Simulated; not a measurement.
## GeSe2 (model cell, started as fluorite): a soft mode frozen in

Which phase does GeSe2 (model cell, started as fluorite) fall into along its unstable mode, and how much energy does it gain?

Method: DFT PBE, scalar-relativistic, plane waves, PAW; PAW set soft_1.

The structure was built from a prototype and need not be the compound's stable phase.

**1. Set-up**

It takes space group Fm-3m (No. 225, cubic). Conventional cell: a = 6.599 Å, b = 6.599 Å, c = 6.599 Å, α = 90.00°, β = 90.00°, γ = 90.00°. Ge has 8 Se at 2.86 Å nearest. Se has 4 Ge at 2.86 Å nearest. Farther neighbours and most contacts between anions are not listed.

**2. Response at finite wavevector**

The cell comes from relaxations at this level that are not shown. Stability and thermal properties need the whole zone. Linear response on a 4×4×4 q mesh gives force constants as far as a supercell of that size would.

input.yaml reads:

```yaml
crystal:
  lattice:
    - [0.0, 3.2996480438, 3.2996480438]
    - [3.2996480438, 0.0, 3.2996480438]
    - [3.2996480438, 3.2996480438, 0.0]
  atoms:
    - { symbol: Ge, position: [0.0, 0.0, 0.0] }
    - { symbol: Se, position: [0.25, 0.25, 0.25] }
    - { symbol: Se, position: [0.75, 0.75, 0.75] }
kpoints:
  mp_grid: { grid: [12, 12, 12] }
hamiltonian:
  xc: pbe
  pseudopotentials: { kind: paw, paw: { folder: soft_1 } }
scf:
  occupations: { method: methfessel_paxton, width: 0.2 }
output:
  eigenvalues: true
phonons:
  method: dfpt
  qmesh: [4, 4, 4]
  temperatures: { t_max: 1000, t_step: 50 }
  qpath:
    path:
      - [[0.0, 0.0, 0.0], [0.5, 0.0, 0.5], [0.625, 0.25, 0.625]]
      - [[0.375, 0.375, 0.75], [0.0, 0.0, 0.0], [0.5, 0.5, 0.5], [0.5, 0.25, 0.75], [0.5, 0.0, 0.5]]
    npoints: 10
```

Launch:

```bash
$ dft run input.yaml --threads 4 --pin off --max-ram 10240MiB --backend cpu --events-out ev --progress --plain --runs-dir out
```

Numbers of over 12 decimals in the logs are rounded to 6 here.

The program printed:

```text
Warning: phonons: the dynamical matrix that this run interpolates holds no multipole term above the dipole-dipole one, and a site of this crystal is no centre of inversion, so its interpolated transverse optical and acoustic branches and sound speeds can stay off near Gamma, and the density of states and the thermodynamics with them. What a run solves at a wave vector of phonons.qpoints, Gamma apart, where the deck admits one, is free of this, and under fd what a larger phonons.supercell samples
Engine: dft, aarch64-unknown-linux-gnu
Pseudopotentials: kind: paw
Pseudopotential: Ge, paw, valence charge 14, recommended cutoff 420 eV (normal), soft_1/Ge.paw
Pseudopotential: Se, paw, valence charge 16, recommended cutoff 420 eV (normal), soft_1/Se.paw
Functional definition: PBE
  parameter kappa = 0.804
  parameter beta = 0.066725
  exchange = pbe_x(kappa = kappa, mu = beta*pi^2/3)
  correlation = pbe_c(beta = beta)
Crystal: 3 atoms, lattice volume = 71.851 Å³
Basis set: ecut = 420 eV, 1411 PW (Γ), exchange–correlation on 64×64×64 points (8 copies of the dense FFT grid, shifted against one another)
Bands: 28, of which v1, the nominal top of the filled ones, is band 23 counted from 1 (22 counted from 0)
Symmetry: 48 space group operations
k-points: 72 of 1728
Non-local potential: Ge, projectors of the file, l = 0: 2, l = 1: 2, l = 2: 3, l = 3: 1
Non-local potential: Se, projectors of the file, l = 0: 2, l = 1: 2, l = 2: 3, l = 3: 1
PAW form: soft (Blöchl's): semilocal exchange-correlation on the pseudo side does not see the compensation charge
PAW one-centre angular grid: Ge, 590 points (default); XC on 64 Gauss nodes
PAW one-centre angular grid: Se, 590 points (default); XC on 64 Gauss nodes
Initial density: superposition of atomic densities (chi_scale 0.1, normalization cell, long waves kept (reshape's long-wave potential 0.00 eV rms))
Initial wavefunctions: pseudopotential atomic-orbital guess
Functional: x = pbe(κ = 0.804, μ = 0.219515), c = pbe(β = 0.066725)
SCF iter   1: F=—  HF=-15232.720992 eV  |F-HF|=—  |Δ(HF+E_count)|=         —  Δρ=2.99e-2  dr2=1.06e0  ethr=3.10e-3  ⟨swp⟩=5.6  Hψ=7886  notcnv=0
preconditioner: auto → LDOS  [metal: Δε(μ)=0.013 eV  Ē_g=9.155 eV  σ=0.200 eV  W_gap=0.05  n_scr=14 (ndim 8)  ℏωp=17.5 eV  f_vac=0.063  D(μ)=2.56/eV (n_scr^D=14)  β→1.0]
SCF iter   2: F=—  HF=-15232.409625 eV  |F-HF|=—  |Δ(HF+E_count)|=   3.11e-1  S|Δr|=    0.00e0  Δρ=1.20e-2  dr2=6.63e-2  ethr=2.31e-3  ⟨swp⟩=3.0  Hψ=4079  notcnv=0  defer=7
SCF iter   3: F=—  HF=-15232.384780 eV  |F-HF|=—  |Δ(HF+E_count)|=   2.48e-2  S|Δr|=    0.00e0  Δρ=3.54e-3  dr2=1.33e-2  ethr=1.44e-4  ⟨swp⟩=2.0  Hψ=4000  notcnv=0  defer=7
SCF iter   4: F=—  HF=-15232.371068 eV  |F-HF|=—  |Δ(HF+E_count)|=   1.37e-2  S|Δr|=    0.00e0  Δρ=1.21e-3  dr2=1.83e-3  ethr=2.90e-5  ⟨swp⟩=2.0  Hψ=3195  notcnv=0  defer=7
SCF iter   5: F=—  HF=-15232.369887 eV  |F-HF|=—  |Δ(HF+E_count)|=   1.18e-3  S|Δr|=    0.00e0  Δρ=2.15e-4  dr2=4.05e-5  ethr=3.98e-6  ⟨swp⟩=2.0  Hψ=3702  notcnv=0  defer=7
SCF iter   6: F=—  HF=-15232.369852 eV  |F-HF|=—  |Δ(HF+E_count)|=   3.47e-5  S|Δr|=    0.00e0  Δρ=5.82e-5  dr2=3.28e-6  ethr=8.81e-8  ⟨swp⟩=2.0  Hψ=3751  notcnv=0  defer=4
SCF iter   7: F=—  HF=-15232.369853 eV  |F-HF|=—  |Δ(HF+E_count)|=   1.28e-6  S|Δr|=    0.00e0  Δρ=1.01e-5  dr2=1.18e-7  ethr=7.14e-9  ⟨swp⟩=2.0  Hψ=2599  notcnv=0  defer=4
SCF iter   8: F=—  HF=-15232.369853 eV  |F-HF|=—  |Δ(HF+E_count)|=   8.28e-8  S|Δr|=    0.00e0  Δρ=2.05e-6  dr2=4.81e-9  ethr=2.57e-10  ⟨swp⟩=2.0  Hψ=2614  notcnv=0  defer=4
SCF iter   9: F=—  HF=-15232.369853 eV  |F-HF|=—  |Δ(HF+E_count)|=  9.60e-10  S|Δr|=    0.00e0  Δρ=1.61e-7  dr2=1.38e-11  ethr=1.05e-11  ⟨swp⟩=2.0  Hψ=2739  notcnv=0  defer=4
SCF iter  10: F=-15232.369853 eV  HF=-15232.369853 eV  |F-HF|=5.46e-12  |Δ(HF+E_count)|=  1.82e-11  S|Δr|=    0.00e0  Δρ=2.39e-8  dr2=5.91e-13  ethr=1.00e-12  ⟨swp⟩=5.3  Hψ=9035  notcnv=0
SCF 1 converged in 10 iterations: F = -15232.369853 eV  dr2 = 5.91e-13
  greatest PAW one-centre occupation: 1.000 electrons in one spin orbital (limit 2), on the Se atom at site 2 (counted from 0), in its partial waves of l = 2
Initial density: read from a saved state, or passed on in memory by an earlier SCF of this step, an earlier step, the calling program or the single point that the run made first
iter 1 solved again at ethr=2.96e-8 eV; its pass at ethr=3.10e-3 eV (dr2=1.36e-5 eV) is discarded
SCF iter   1: F=—  HF=-15232.369851 eV  |F-HF|=—  |Δ(HF+E_count)|=         —  Δρ=2.41e-7  dr2=2.31e-11  ethr=2.96e-8  ⟨swp⟩=2.9  Hψ=12987  notcnv=0
eigensolver tolerance schedule: the retry pair's looser diagonalisation over-reported the residual by 589012.25 of it (diagonalisation noise at an unbounded share of the residual, at the tolerance the schedule requests for it); recorded, not acted on — ethr = c·dr2/N_el stays at c = 1.0e-1
preconditioner: auto → LDOS  [metal: Δε(μ)=0.023 eV  Ē_g=9.330 eV  σ=0.200 eV  W_gap=0.10  n_scr=14 (ndim 8)  ℏωp=17.5 eV  f_vac=0.083  D(μ)=2.82/eV (n_scr^D=14)  β→1.0]
SCF iter   2: F=—  HF=-15232.369853 eV  |F-HF|=—  |Δ(HF+E_count)|=   2.12e-6  S|Δr|=    0.00e0  Δρ=3.47e-7  dr2=5.08e-11  ethr=1.00e-12  ⟨swp⟩=3.0  Hψ=4878  notcnv=0
SCF iter   3: F=-15232.369853 eV  HF=-15232.369853 eV  |F-HF|=1.09e-11  |Δ(HF+E_count)|=  4.73e-11  S|Δr|=    0.00e0  Δρ=1.37e-7  dr2=6.28e-12  ethr=1.00e-12  ⟨swp⟩=2.3  Hψ=6192  notcnv=0
SCF 2 converged in 3 iterations: F = -15232.369853 eV  dr2 = 6.28e-12
phonons: the bands overlap, so this run is a metal and interpolates without the dipole-dipole term. If the crystal is really an insulator or semiconductor, its LO-TO splitting is missing
NSCF: frozen V_eff on 72 k-points
NSCF: frozen V_eff on 163 k-points
DFPT response loops at q = (0, 0, 0) (fractional): preconditioner auto → Kerker (q_TF=auto, 2.533 Å⁻¹) (partly filled bands, converged f_vac=0.083); β = 1.00, the filter's whole step (`scf.mixing.beta` (0.50) is not read by the response loops under this deck's `scf.mixing.preconditioner`; to damp them name `kerker` or `kerker_dos`, under which they read `scf.mixing.beta`, and type it under 1.00, their step now; both keys bind the ground state too); Broyden in place of MSR1
NSCF: frozen V_eff on 1872 k-points
DFPT response loops at q = (0, 0, 0.25) (fractional): mixed as the last ones told, above
NSCF: frozen V_eff on 952 k-points
DFPT response loops at q = (0, 0, -0.5) (fractional): mixed as the last ones told, above
NSCF: frozen V_eff on 1020 k-points
DFPT response loops at q = (0, 0.25, 0.25) (fractional): mixed as the last ones told, above
NSCF: frozen V_eff on 3456 k-points
DFPT response loops at q = (0, 0.25, -0.5) (fractional): mixed as the last ones told, above
NSCF: frozen V_eff on 1872 k-points
DFPT response loops at q = (0, 0.25, -0.25) (fractional): mixed as the last ones told, above
NSCF: frozen V_eff on 560 k-points
DFPT response loops at q = (0, -0.5, -0.5) (fractional): mixed as the last ones told, above
NSCF: frozen V_eff on 1020 k-points
DFPT response loops at q = (0.25, -0.5, -0.25) (fractional): mixed as the last ones told, above
SCF converged after 10 iterations
Stability not checked: this state was not tested for a lower state beside it, because cold or Methfessel-Paxton smearing, or corrected tetrahedra, fill the levels in a way that the test cannot read (fill_not_monotonic; see scf.lower_state_search)
Free energy (F): -15232.369853 eV
Harris-Foulkes:  -15232.369853 eV  (|F-HF|=5.46e-12)
Internal energy: -15232.369145 eV  (E = F + TS)
E sigma→0 (E₀):  -15232.369676 eV
Entropy (-TS):   -0.000708 eV (-0.236 meV/atom)
Fermi energy:    7.767938 eV
--- Per-component energies (eV) ---
  E_band       = -931.555439
  E_kinetic    = 309.244427
  E_local      = -7364.338615  (includes V_loc(G=0)·N_el)
  E_nonlocal   = -494.958803
  E_hartree    = 3759.938877
  E_xc         = -240.625167
  E_vxc        = -243.868218  (∫ρ·V_xc dr)
  E_paw        = -6267.522310  (= ΣΔE_a)
  E_vpaw       = -657.511213  (= ΣTr[D̂ρ^β])
  E_aug_tail   = -0.000727  (compensation charges beyond the density's cutoff)
  E_ewald      = -4934.106826
  E_smearing   = -0.000708  (= −TS)
  E_closure    = -0.000000  (closes the sum)
  Σ components = -15232.369853   (vs F -15232.369853, Δ=0.00e0)
--- Band table (eV; the first three rows and the last of 72) ---
  k-point 0: bands = [... 19 lower, 4.8226, 4.8226, 6.3121, 6.3121, 6.3121, 9.7973, 9.7973, 9.7973, ... 1 higher]
  k-point 1: bands = [... 19 lower, 4.7887, 4.7887, 6.2915, 6.2915, 6.7565, 9.8042, 9.8494, 9.8494, ... 1 higher]
  k-point 2: bands = [... 19 lower, 4.7087, 4.7087, 6.2113, 6.2113, 7.5253, 9.9898, 10.0444, 10.0444, ... 1 higher]
  k-point 71: bands = [... 19 lower, 4.9553, 4.9553, 6.9502, 8.5050, 8.6891, 10.8813, 12.1042, 12.1042, ... 1 higher]
--- Phonons (Γ-DFPT): 2 representative perturbations + reference (Σ response iterations 6) ---
  ASR residual: 4.811e-5 → 0.000e0 eV/Å²; symmetrization residual: 9.953e-7 eV/Å²
  ASR residual per site (eV/Å²): 4.81e-5 8.36e-6 8.36e-6
  Γ frequencies (cm⁻¹): 0.00 0.00 0.00 68.61 68.61 68.61 88.32 88.32 88.32
--- Phonons (arbitrary-q DFPT): 8 irreducible q on the 4×4×4 mesh ---
  q = [0.0000, 0.0000, 0.0000] (star 1, of the zone-centre solve; hermiticity 1.48e-6, symmetrization 3.80e-11): -0.00 0.00 0.00 68.61 68.61 68.61 88.32 88.32 88.32
  q = [0.0000, 0.0000, 0.2500] (star 8, 2 solved perturbations on 936 of 1728 k-point pairs; hermiticity 3.08e-6, symmetrization 1.62e-9): -52.47 -52.47 -34.68 43.67 52.31 52.31 77.57 87.04 87.04
  q = [0.0000, 0.0000, -0.5000] (star 4, 2 solved perturbations on 476 of 1728 k-point pairs; hermiticity 3.99e-5, symmetrization 3.94e-5): -85.61 -53.50 -53.50 -50.72 59.35 59.35 62.55 62.55 75.90
  q = [0.0000, 0.2500, 0.2500] (star 6, 4 solved perturbations in 1608 linear systems a pass and spin channel, the states on 510 of 1728 k-point pairs; hermiticity 5.76e-6, symmetrization 4.65e-8): -36.82 -27.01 -25.96 -25.96 48.67 48.67 51.64 88.97 88.97
  q = [0.0000, 0.2500, -0.5000] (star 24, 4 solved perturbations in 5328 linear systems a pass and spin channel, the states on 1728 of 1728 k-point pairs; hermiticity 4.29e-6, symmetrization 3.82e-8): -102.97 -58.92 -46.77 15.25 21.98 73.00 76.94 82.35 86.25
  q = [0.0000, 0.2500, -0.2500] (star 12, 4 solved perturbations in 2892 linear systems a pass and spin channel, the states on 936 of 1728 k-point pairs; hermiticity 1.53e-5, symmetrization 4.96e-6): -75.61 -61.18 -46.04 -35.36 53.64 60.53 62.87 68.97 87.47
  q = [0.0000, -0.5000, -0.5000] (star 3, 4 solved perturbations in 886 linear systems a pass and spin channel, the states on 280 of 1728 k-point pairs; hermiticity 4.00e-6, symmetrization 2.56e-8): -121.12 -37.54 -37.54 -10.44 -10.44 59.02 67.49 67.49 99.05
  q = [0.2500, -0.5000, -0.2500] (star 6, 4 solved perturbations in 1544 linear systems a pass and spin channel, the states on 510 of 1728 k-point pairs; hermiticity 1.91e-5, symmetrization 9.56e-6): -105.38 -54.92 -54.92 -35.68 -18.55 52.21 65.47 65.47 104.24
  sum rule: each row above includes the acoustic sum rule's correction from the zone centre's row sums; it moved no ω² by more than (0.42 cm⁻¹)²
  mesh force constants: q→R imaginary residual 2.50e-17; ASR residual 4.811e-5 → 0.000e0 eV/Å²; symmetrization residual 4.441e-16 eV/Å²
  interpolated dispersion: 62 rows × 9 modes
  density of states and harmonic sums: on the 16×16×16 q-mesh, interpolated from the force constants of a 4×4×4 supercell (no non-analytic term)
  largest difference from the sums on the solved wave vectors: F 9.90e-3 eV, S 1.18e-5 and C_V 2.03e-6 eV/K
  zero-point energy: 0.021435 eV/cell   skipped modes (ω ≤ 0): 522, of them read as no rigid motion or as one in doubt: 519 (3.646e0 modes/cell left out, lowest -121.12 cm⁻¹)   left out of the sums: 4.05e-1 of the cell's modes: C_V's classical limit lies that fraction below 3 k_B per atom; for a crystal, a wire or a layer, F and S can be off by more, and a phonons.interpolated_qmesh denser along its periods is the remedy for the sampling
```

Run time: 16 min. Hardware: 4 threads of Arm Neoverse V2, shared host; peak memory 6.7 GiB; 63 min of CPU time.

This step gave:

```yaml
volume_per_atom: 23.95 Å³
gap_on_the_k_mesh: 0 eV
sum_rule_residual_before_enforcement: 4.81e-5 eV/Å²
lowest_frequency_on_the_path: -121.1 cm⁻¹
point_group: m-3m
highest_frequency_on_the_path_or_at_a_solved_wavevector: 104.2 cm⁻¹
highest_optical_mode_at_the_zone_centre_no_lo_to_term: 88.32 cm⁻¹
lowest_optical_zone_centre_mode: 68.61 cm⁻¹
lowest_mode_on_the_q_mesh_acoustic_modes_at_gamma_apart: -121.1 cm⁻¹
```

Frequencies (cm⁻¹) solved at each irreducible wavevector; negative means imaginary. Frequencies by wavevector, by row:

```
q in reciprocal lattice units  star  mode 1  mode 2  mode 3  mode 4  mode 5  mode 6  mode 7  mode 8  mode 9
                        0 0 0     1       0       0       0    68.6    68.6    68.6    88.3    88.3    88.3
                     0 0 0.25     8   -52.5   -52.5   -34.7    43.7    52.3    52.3    77.6      87      87
                     0 0 -0.5     4   -85.6   -53.5   -53.5   -50.7    59.4    59.4    62.5    62.5    75.9
                  0 0.25 0.25     6   -36.8     -27     -26     -26    48.7    48.7    51.6      89      89
                  0 0.25 -0.5    24    -103   -58.9   -46.8    15.2      22      73    76.9    82.3    86.2
                 0 0.25 -0.25    12   -75.6   -61.2     -46   -35.4    53.6    60.5    62.9      69    87.5
                  0 -0.5 -0.5     3  -121.1   -37.5   -37.5   -10.4   -10.4      59    67.5    67.5      99
              0.25 -0.5 -0.25     6  -105.4   -54.9   -54.9   -35.7   -18.6    52.2    65.5    65.5   104.2
```

Interpolated from a 4×4×4 q mesh. The phonon branches at the labelled points (cm⁻¹):

```
    point  branch 1  branch 2  branch 3  branch 4  branch 5  branch 6  branch 7  branch 8  branch 9
        Γ         0         0         0        69        69        69        88        88        88
  halfway       -37       -27       -26       -26        49        49        52        89        89
        X      -121       -38       -38       -10       -10        59        68        68        99
  halfway      -118       -38       -36       -36       -24        65        68        70       101
        U      -110       -51       -39       -32       -32        62        71        75       100
jump to K      -110       -51       -39       -32       -32        62        71        75       100
  halfway       -65       -49       -40        29        49        56        68        76        91
        Γ         0         0         0        69        69        69        88        88        88
  halfway       -52       -52       -35        44        52        52        78        87        87
        L       -86       -54       -54       -51        59        59        62        62        76
  halfway       -98       -61       -53        18        34        67        68        79        85
        W      -105       -55       -55       -36       -18        52        66        66       104
  halfway      -116       -57       -38       -34        23        62        66        70       103
        X      -121       -38       -38       -10       -10        59        68        68        99
```

The phonon branches as a text plot (rows in cm⁻¹):

```
    100 |           *******                             *********
     90 |******** **       ******************          *
     81 |  *     ***            ****      ******  *****
     71 |** *    *  **************   ****      *** ******  ******
     62 | ***       ************  ****  ***      **  * **********
     53 |  *********           ******      ****** **     ****
     43 |       *            **  ***      ***       **
     34 |        *                                   **
     24 |                   *   *   *    *   *         *     **
     15 |         **                 *  *  *       *  * *   *  *
      6 | *                         **
     -4 |* *                      **  **                        *
    -13 | * *       ***                 *              * * *
    -23 |    ***      **   *   * *   *   *    *           *     *
    -32 |  *    *****  ******       *     * *           **** ***
    -41 |   *  *     ******* ** **         *   *  *         *****
    -51 |    **          ****  ** **        **  ************  *
    -60 |                    *****           ***  ** ****  ***
    -69 |                                     *     *
    -79 |       *            **                **
    -88 |                   *                    ****
    -98 |        *         *                         ****
   -107 |         **      *                              ****
   -116 |           ******                                   ****
         Γ           X  U|K            Γ         L        W     X
```

Symmetry leaves 8 wavevectors to solve. The lowest mode among them, the acoustic zeros apart, lies at q = (0, -0.5, -0.5) and is imaginary, 121.1i cm⁻¹, so the energy falls along it.

**3. The mode frozen in, largest atomic shift 0 Å**

The mode followed lies at q = (0.25, -0.5, -0.25) with frequency 105.4i cm⁻¹, one of the unstable modes though not the softest. At small amplitude the distorted cell has space group no. 142 by a symmetry search on the positions. The undistorted cell that holds it gives the zero of energy on the same k mesh.

System of this step: GeSe2 (model cell, started as fluorite). It takes space group Fm-3m (No. 225, cubic). Conventional cell: a = 6.599 Å, b = 6.599 Å, c = 6.599 Å, α = 90.00°, β = 90.00°, γ = 90.00°. Ge has 8 Se at 2.86 Å nearest. Se has 4 Ge at 2.86 Å nearest. Farther neighbours and most contacts between anions are not listed.

input.yaml reads:

```yaml
crystal:
  lattice:
    - [0.0, 0.0, -6.5992960877]
    - [6.5992960877, 0.0, 0.0]
    - [3.2996480438, -6.5992960877, -3.2996480438]
  atoms:
    - { symbol: Ge, position: [0.25, 0.75, 0.5] }
    - { symbol: Ge, position: [0.75, 0.25, 0.5] }
    - { symbol: Ge, position: [0.0, 0.0, 0.0] }
    - { symbol: Ge, position: [0.5, 0.5, 0.0] }
    - { symbol: Se, position: [0.625, 0.625, 0.25] }
    - { symbol: Se, position: [0.125, 0.125, 0.25] }
    - { symbol: Se, position: [0.375, 0.875, 0.75] }
    - { symbol: Se, position: [0.875, 0.375, 0.75] }
    - { symbol: Se, position: [0.375, 0.375, 0.75] }
    - { symbol: Se, position: [0.875, 0.875, 0.75] }
    - { symbol: Se, position: [0.125, 0.625, 0.25] }
    - { symbol: Se, position: [0.625, 0.125, 0.25] }
kpoints:
  mp_grid: { grid: [6, 6, 6] }
hamiltonian:
  xc: pbe
  pseudopotentials: { kind: paw, paw: { folder: soft_1 } }
scf:
  occupations: { method: methfessel_paxton, width: 0.2 }
output:
  forces: true
  stress: true
  eigenvalues: true
```

The program printed:

```text
[...]
Crystal: 12 atoms, lattice volume = 287.404 Å³
Basis set: ecut = 420 eV, 5647 PW (Γ), exchange–correlation on 90×90×120 points (8 copies of the dense FFT grid, shifted against one another)
Bands: 111, of which v1, the nominal top of the filled ones, is band 92 counted from 1 (91 counted from 0)
Symmetry: 64 space group operations
[...]
k-points: 30 of 216
[...]
k-point 0: bands = [... 88 lower, 6.9503, 8.2666, 8.2666, 8.5045, 8.5045, 8.6885, 8.6885, 8.9738, ... 15 higher]
  k-point 1: bands = [... 88 lower, 6.6726, 8.1484, 8.1484, 8.4091, 8.4091, 8.5617, 8.7959, 8.7959, ... 15 higher]
  k-point 2: bands = [... 88 lower, 7.5042, 7.6161, 7.8412, 7.8412, 8.3049, 8.3049, 8.9244, 8.9244, ... 15 higher]
  k-point 29: bands = [... 88 lower, 6.3560, 6.3560, 7.3167, 7.3167, 8.0729, 8.0729, 8.3825, 8.3825, ... 15 higher]
[key lines of the parts left out:]
SCF converged after 8 iterations
Free energy (F): -60929.490753 eV
Fermi energy:    7.781719 eV
P = ⅓ Tr σ = -0.0153 GPa (-0.153 kbar)
```

Run time: 13 s. Hardware: 4 threads; peak memory 1.4 GiB; 51 s of CPU time.

Numbers from this step:

```
pressure                         : -0.01535 GPa
energy from the undistorted cell : 0 meV/atom
```

The run ends at a pressure of -0.02 GPa.

[end of part 1 of 3]

[Logs are printed without paths, hosts, clocks, repeated set-up lines and the standing remarks that a program may print on its own settings, such as how far it seeks lower states.]

[Hosts, paths, dates, database ids (printed as entryN), source tags and the programs' standing remarks are cut or masked in the printed files.]
